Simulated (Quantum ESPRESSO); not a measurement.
# Carriers in CdH2 (invented, CdI2 type), part 3 of 6

Wanted: the gap, valleys, effective masses and constant-relaxation-time transport of CdH2 (invented, CdI2 type).

Quantum ESPRESSO 7.5; DFT PBE, scalar-relativistic, plane waves, SG15 norm-conserving pseudopotentials.

So far, gap on the ground-state mesh (eV): step 2 (a first look on a coarse mesh) 1.66; step 3 (relaxation) 1.63. The relaxed cell has a = 3.170, c = 5.156 Å (conventional setting).

## (4) Ground state

The self-consistent density of the unstrained cell, on which its band runs build.

Input file scf.in:

```
 &control
    calculation='scf',
    prefix='x',
    outdir='./tmp',
    pseudo_dir='./pseudo',
    tprnfor=.true.,
    tstress=.true.,
 /
 &system
    ibrav=0,
    nat=3,
    ntyp=2,
    ecutwfc=60.0,
    occupations='fixed',
    nbnd=13,
 /
 &electrons
    conv_thr=1.0d-12,
    mixing_beta=0.7,
    electron_maxstep=100,
 /
ATOMIC_SPECIES
 Cd    112.4140  Cd.upf
 H       1.0080  H.upf
CELL_PARAMETERS angstrom
     3.169670941    0.000000000    0.000000000
    -1.584835470    2.745015557    0.000000000
     0.000000000    0.000000000    5.156278578
ATOMIC_POSITIONS crystal
 Cd     0.000000000   0.000000000   0.000000000
 H      0.333333333   0.666666667   0.197676118
 H      0.666666667   0.333333333   0.802323882
K_POINTS automatic
 9 9 4 0 0 0
```

Run with:

```
OMP_NUM_THREADS=1 mpirun -n 4 pw.x -nk 4 -in scf.in > scf.out
```

The log of the run:

```text
[banner, memory and clock lines left out]
Program PWSCF v.7.5

     Message from routine setup:
     using ibrav=0 with symmetry is DISCOURAGED, use correct ibrav instead

     G-vector sticks info

     bravais-lattice index     =            0
     lattice parameter (alat)  =       5.9898  a.u.
     unit-cell volume          =     302.7554 (a.u.)^3
     number of atoms/cell      =            3
     number of atomic types    =            2
     number of electrons       =        22.00
     number of Kohn-Sham states=           13
     kinetic-energy cutoff     =      60.0000  Ry
     charge density cutoff     =     240.0000  Ry
     scf convergence threshold =      1.0E-12
     mixing beta               =       0.7000
     number of iterations used =            8  plain     mixing
     Exchange-correlation= PBE
                           (   1   4   3   4   0   0   0)

     celldm(1)=   5.989810  celldm(2)=   0.000000  celldm(3)=   0.000000
     celldm(4)=   0.000000  celldm(5)=   0.000000  celldm(6)=   0.000000

     crystal axes: (cart. coord. in units of alat)
               a(1) = (   1.000000   0.000000   0.000000 )
               a(2) = (  -0.500000   0.866025   0.000000 )
               a(3) = (   0.000000   0.000000   1.626755 )

     reciprocal axes: (cart. coord. in units 2 pi/alat)
               b(1) = (  1.000000  0.577350 -0.000000 )
               b(2) = (  0.000000  1.154701  0.000000 )
               b(3) = (  0.000000 -0.000000  0.614721 )

     PseudoPot. # 1 for Cd read from file:
     ./pseudo/Cd.upf
     Pseudo is Norm-conserving, Zval = 20.0
     Using radial grid of  602 points,  6 beta functions with:
                l(1) =   0
                l(2) =   0
                l(3) =   1
                l(4) =   1
                l(5) =   2
                l(6) =   2

     PseudoPot. # 2 for H  read from file:
     ./pseudo/H.upf
     Pseudo is Norm-conserving, Zval =  1.0
     Using radial grid of  602 points,  2 beta functions with:
                l(1) =   0
                l(2) =   0

     atomic species   valence    mass     pseudopotential
     Cd               20.00   112.41400     Cd( 1.00)
     H                 1.00     1.00800     H ( 1.00)

     12 Sym. Ops., with inversion, found

   Cartesian axes

     site n.     atom                  positions (alat units)
         1        Cd     tau(   1) = (   0.0000000   0.0000000   0.0000000  )
         2        H      tau(   2) = (  -0.0000000   0.5773503   0.3215706  )
         3        H      tau(   3) = (   0.5000000   0.2886751   1.3051845  )

     number of k points=    43
                       cart. coord. in units 2pi/alat
        k(    1) = (   0.0000000   0.0000000   0.0000000), wk =   0.0061728
        k(    2) = (   0.0000000   0.0000000   0.1536802), wk =   0.0123457
        k(    3) = (   0.0000000   0.0000000  -0.3073603), wk =   0.0061728
        k(    4) = (   0.0000000   0.1283001   0.0000000), wk =   0.0370370
        k(    5) = (   0.0000000   0.1283001   0.1536802), wk =   0.0370370
        k(    6) = (   0.0000000   0.1283001  -0.3073603), wk =   0.0370370
        k(    7) = (   0.0000000   0.2566001   0.0000000), wk =   0.0370370
        k(    8) = (   0.0000000   0.2566001   0.1536802), wk =   0.0370370
        k(    9) = (   0.0000000   0.2566001  -0.3073603), wk =   0.0370370
        k(   10) = (   0.0000000   0.3849002   0.0000000), wk =   0.0370370
        k(   11) = (   0.0000000   0.3849002   0.1536802), wk =   0.0370370
        k(   12) = (   0.0000000   0.3849002  -0.3073603), wk =   0.0370370
        k(   13) = (   0.0000000   0.5132002   0.0000000), wk =   0.0370370
        k(   14) = (   0.0000000   0.5132002   0.1536802), wk =   0.0370370
        k(   15) = (   0.0000000   0.5132002  -0.3073603), wk =   0.0370370
        k(   16) = (   0.1111111   0.1924501   0.0000000), wk =   0.0370370
[...]
k(   36) = (   0.3333333   0.5773503  -0.3073603), wk =   0.0123457
        k(   37) = (   0.0000000   0.1283001  -0.1536802), wk =   0.0370370
        k(   38) = (   0.0000000   0.2566001  -0.1536802), wk =   0.0370370
        k(   39) = (   0.0000000   0.3849002  -0.1536802), wk =   0.0370370
        k(   40) = (   0.0000000   0.5132002  -0.1536802), wk =   0.0370370
        k(   41) = (  -0.1111111   0.3207501  -0.1536802), wk =   0.0740741
        k(   42) = (  -0.1111111   0.4490502  -0.1536802), wk =   0.0740741
        k(   43) = (  -0.2222222   0.5132002  -0.1536802), wk =   0.0740741

     Dense  grid:    19027 G-vectors     FFT dimensions: (  30,  30,  50)

     Initial potential from superposition of free atoms

     starting charge      21.9613, renormalised to      22.0000
     Starting wfcs are random

     per-process dynamical memory:    19.2 Mb

     Self-consistent Calculation

     iteration #  1     ecut=    60.00 Ry     beta= 0.70
     Davidson diagonalization with overlap
     ethr =  1.00E-02,  avg # of iterations =  9.5

     Threshold (ethr) on eigenvalues was too large:
     Diagonalizing with lowered threshold

     Davidson diagonalization with overlap
     ethr =  7.02E-04,  avg # of iterations =  1.3

     total energy              =    -313.07370321 Ry
     estimated scf accuracy    <       0.15018358 Ry

     iteration #  2     ecut=    60.00 Ry     beta= 0.70
     Davidson diagonalization with overlap
     ethr =  6.83E-04,  avg # of iterations =  2.0

     total energy              =    -313.10960792 Ry
     estimated scf accuracy    <       0.02303847 Ry

     iteration #  3     ecut=    60.00 Ry     beta= 0.70
     Davidson diagonalization with overlap
     ethr =  1.05E-04,  avg # of iterations =  2.1

     total energy              =    -313.11494769 Ry
     estimated scf accuracy    <       0.00020755 Ry

     iteration #  4     ecut=    60.00 Ry     beta= 0.70
     Davidson diagonalization with overlap
     ethr =  9.43E-07,  avg # of iterations =  3.3

     total energy              =    -313.11498357 Ry
     estimated scf accuracy    <       0.00001444 Ry

     iteration #  5     ecut=    60.00 Ry     beta= 0.70
     Davidson diagonalization with overlap
     ethr =  6.56E-08,  avg # of iterations =  2.0

     total energy              =    -313.11498649 Ry
     estimated scf accuracy    <       0.00000114 Ry

     iteration #  6     ecut=    60.00 Ry     beta= 0.70
     Davidson diagonalization with overlap
     ethr =  5.19E-09,  avg # of iterations =  2.0

     total energy              =    -313.11498658 Ry
     estimated scf accuracy    <       0.00000006 Ry

     iteration #  7     ecut=    60.00 Ry     beta= 0.70
     Davidson diagonalization with overlap
[...]
ethr =  2.14E-11,  avg # of iterations =  2.0

     total energy              =    -313.11498661 Ry
     estimated scf accuracy    <          6.5E-11 Ry

     iteration #  9     ecut=    60.00 Ry     beta= 0.70
     Davidson diagonalization with overlap
     ethr =  2.93E-13,  avg # of iterations =  2.0

     total energy              =    -313.11498661 Ry
     estimated scf accuracy    <          1.6E-12 Ry

     iteration # 10     ecut=    60.00 Ry     beta= 0.70
     Davidson diagonalization with overlap
     ethr =  1.00E-13,  avg # of iterations =  1.0

     End of self-consistent calculation

          k = 0.0000 0.0000 0.0000 (  2359 PWs)   bands (ev):

   -96.3789 -57.4162 -57.4162 -57.4148  -3.2449  -2.4769  -2.4769  -1.9727
    -1.9727  -1.5057   2.8196   9.9561  15.1299

          k = 0.0000 0.0000 0.1537 (  2394 PWs)   bands (ev):

   -96.3789 -57.4162 -57.4162 -57.4148  -3.2333  -2.4768  -2.4768  -1.9732
    -1.9732  -1.4043   2.4204  10.9114  14.7292

          k = 0.0000 0.0000-0.3074 (  2412 PWs)   bands (ev):

   -96.3789 -57.4162 -57.4162 -57.4148  -3.2221  -2.4766  -2.4766  -1.9737
    -1.9737  -1.2873   2.0441  12.2897  13.9012

          k = 0.0000 0.1283 0.0000 (  2381 PWs)   bands (ev):

   -96.3787 -57.4189 -57.4169 -57.4145  -3.0762  -2.5398  -2.3968  -2.0873
    -1.9861  -1.3909   3.1685  10.1555  14.4271

          k = 0.0000 0.1283 0.1537 (  2392 PWs)   bands (ev):

   -96.3787 -57.4189 -57.4169 -57.4145  -3.0683  -2.5403  -2.3967  -2.0919
    -1.9867  -1.2854   2.7703  11.0606  14.3325

          k = 0.0000 0.1283-0.3074 (  2400 PWs)   bands (ev):

   -96.3787 -57.4189 -57.4169 -57.4145  -3.0596  -2.5409  -2.3966  -2.0950
    -1.9872  -1.1712   2.4019  12.2931  13.5919

          k = 0.0000 0.2566 0.0000 (  2373 PWs)   bands (ev):

   -96.3783 -57.4259 -57.4187 -57.4138  -2.9434  -2.4824  -2.2906  -2.1889
    -2.0184  -0.9346   4.0354  10.7357  11.8458

          k = 0.0000 0.2566 0.1537 (  2372 PWs)   bands (ev):

   -96.3783 -57.4259 -57.4187 -57.4138  -2.9460  -2.4832  -2.2961  -2.1889
    -2.0191  -0.8218   3.6432  11.0371  12.8883

          k = 0.0000 0.2566-0.3074 (  2388 PWs)   bands (ev):

   -96.3783 -57.4259 -57.4187 -57.4138  -2.9416  -2.4857  -2.3000  -2.1888
    -2.0198  -0.7179   3.3067  11.3818  12.5901

          k = 0.0000 0.3849 0.0000 (  2371 PWs)   bands (ev):

   -96.3778 -57.4339 -57.4208 -57.4129  -3.1649  -2.5114  -2.1327  -2.0669
    -1.9273   0.0916   4.9013   9.3592  11.4888

          k = 0.0000 0.3849 0.1537 (  2376 PWs)   bands (ev):

   -96.3778 -57.4339 -57.4208 -57.4129  -3.1695  -2.5176  -2.1287  -2.0678
    -1.9273   0.2013   4.5932   9.1976  11.6836

          k = 0.0000 0.3849-0.3074 (  2388 PWs)   bands (ev):

   -96.3778 -57.4339 -57.4208 -57.4129  -3.1684  -2.5236  -2.1239  -2.0685
    -1.9273   0.2833   4.3791   9.1083  11.2147

          k = 0.0000 0.5132 0.0000 (  2362 PWs)   bands (ev):

   -96.3775 -57.4390 -57.4222 -57.4124  -3.3270  -2.6073  -2.0893  -1.9838
    -1.7571   1.4517   4.5968   8.7462  10.4881

          k = 0.0000 0.5132 0.1537 (  2375 PWs)   bands (ev):

   -96.3775 -57.4390 -57.4222 -57.4124  -3.3302  -2.6127  -2.0903  -1.9765
    -1.7571   1.5410   4.5707   8.4479   9.9616

          k = 0.0000 0.5132-0.3074 (  2374 PWs)   bands (ev):

   -96.3775 -57.4390 -57.4222 -57.4124  -3.3313  -2.6180  -2.0912  -1.9687
    -1.7570   1.5976   4.6360   8.1247   9.4975

          k = 0.1111 0.1925 0.0000 (  2375 PWs)   bands (ev):

   -96.3784 -57.4236 -57.4184 -57.4140  -2.8296  -2.6770  -2.2373  -2.2214
    -2.0196  -1.0910   3.7755  10.5490  13.1655

          k = 0.1111 0.1925 0.1537 (  2383 PWs)   bands (ev):

[...]
k = 0.1111 0.1925-0.3074 (  2380 PWs)   bands (ev):

[...]
k = 0.1111 0.3208 0.0000 (  2375 PWs)   bands (ev):

[...]
k = 0.1111 0.3208 0.1537 (  2383 PWs)   bands (ev):

[...]
k = 0.1111 0.3208-0.3074 (  2380 PWs)   bands (ev):

[...]
k = 0.1111 0.4491 0.0000 (  2367 PWs)   bands (ev):

[...]
k = 0.1111 0.4491 0.1537 (  2368 PWs)   bands (ev):

[...]
k = 0.1111 0.4491-0.3074 (  2372 PWs)   bands (ev):

[...]
k = 0.1111 0.5774 0.0000 (  2372 PWs)   bands (ev):

[...]
k = 0.1111 0.5774 0.1537 (  2374 PWs)   bands (ev):

[...]
k = 0.1111 0.5774-0.3074 (  2382 PWs)   bands (ev):

[...]
k = 0.2222 0.3849 0.0000 (  2377 PWs)   bands (ev):

[...]
k = 0.2222 0.3849 0.1537 (  2380 PWs)   bands (ev):

[...]
k = 0.2222 0.3849-0.3074 (  2376 PWs)   bands (ev):

[...]
k = 0.2222 0.5132 0.0000 (  2369 PWs)   bands (ev):

[...]
k = 0.2222 0.5132 0.1537 (  2371 PWs)   bands (ev):

[...]
k = 0.2222 0.5132-0.3074 (  2358 PWs)   bands (ev):

[...]
k = 0.3333 0.5774 0.0000 (  2400 PWs)   bands (ev):

[...]
k = 0.3333 0.5774 0.1537 (  2358 PWs)   bands (ev):

[...]
k = 0.3333 0.5774-0.3074 (  2358 PWs)   bands (ev):

   -96.3772 -57.4329 -57.4329 -57.4120  -2.7408  -2.7408  -2.2896  -2.2896
    -1.9952   4.1568   4.1568   7.1741  11.0434

          k = 0.0000 0.1283-0.1537 (  2392 PWs)   bands (ev):

   -96.3787 -57.4189 -57.4169 -57.4145  -3.0671  -2.5405  -2.3967  -2.0909
    -1.9867  -1.2896   2.7745  11.0661  14.0488

          k = 0.0000 0.2566-0.1537 (  2372 PWs)   bands (ev):

   -96.3783 -57.4259 -57.4187 -57.4138  -2.9390  -2.4850  -2.2950  -2.1888
    -2.0191  -0.8404   3.6731  11.1987  11.9925

          k = 0.0000 0.3849-0.1537 (  2376 PWs)   bands (ev):

   -96.3778 -57.4339 -57.4208 -57.4129  -3.1637  -2.5176  -2.1278  -2.0677
    -1.9274   0.1663   4.6888   9.1239  11.3205

          k = 0.0000 0.5132-0.1537 (  2375 PWs)   bands (ev):

   -96.3775 -57.4390 -57.4222 -57.4124  -3.3281  -2.6127  -2.0902  -1.9760
    -1.7571   1.5048   4.6680   8.3393   9.9461

          k =-0.1111 0.3208-0.1537 (  2383 PWs)   bands (ev):

   -96.3779 -57.4305 -57.4209 -57.4132  -2.9532  -2.5001  -2.3709  -2.0878
    -1.9843  -0.1844   4.3653  10.3808  11.2834

          k =-0.1111 0.4491-0.1537 (  2368 PWs)   bands (ev):

   -96.3775 -57.4365 -57.4232 -57.4125  -3.1722  -2.5433  -2.1890  -2.0851
    -1.8741   1.1379   4.9925   8.4696  10.4744

          k =-0.2222 0.5132-0.1537 (  2371 PWs)   bands (ev):

   -96.3773 -57.4363 -57.4278 -57.4121  -3.0074  -2.4713  -2.4229  -2.1428
    -1.9528   2.6061   4.8775   7.7912  10.2335

     highest occupied, lowest unoccupied level (ev):     5.2578    6.8923

!    total energy              =    -313.11498661 Ry
     estimated scf accuracy    <          3.0E-14 Ry

     The total energy is the sum of the following terms:
     one-electron contribution =    -259.34939747 Ry
     hartree contribution      =     128.38822244 Ry
     xc contribution           =     -29.07243612 Ry
     ewald contribution        =    -153.08137546 Ry

     convergence has been achieved in  10 iterations

     Forces acting on atoms (cartesian axes, Ry/au):

     atom    1 type  1   force =     0.00000000    0.00000000    0.00000000
     atom    2 type  2   force =    -0.00000000   -0.00000000   -0.00000874
     atom    3 type  2   force =     0.00000000    0.00000000    0.00000874

     Total force =     0.000012     Total SCF correction =     0.000000

     Computing stress (Cartesian axis) and pressure

          total   stress  (Ry/bohr**3)                   (kbar)     P=       -0.72
  -0.00000444   0.00000000  -0.00000000           -0.65        0.00       -0.00
   0.00000000  -0.00000444  -0.00000000            0.00       -0.65       -0.00
   0.00000000   0.00000000  -0.00000591            0.00        0.00       -0.87

     XML data file, charge density, pseudopotentials, collected wavefunctions
```

Run time: 6.6 s. Hardware: 4 MPI ranks of Arm Neoverse V1, shared host; peak memory 0.09 GiB.

At this level the gap is 1.63 eV on the k-mesh of the self-consistent run, which can miss the band edges.

[end of part 3 of 6]

[Launcher and loader lines and one remark on files are left out of these logs.]

[Logs are printed without paths, hosts, clocks, repeated set-up lines and the standing remarks that a program may print on its own settings, such as how far it seeks lower states.]

[Hosts, paths, dates, database ids (printed as entryN), source tags and the programs' standing remarks are cut or masked in the printed files.]
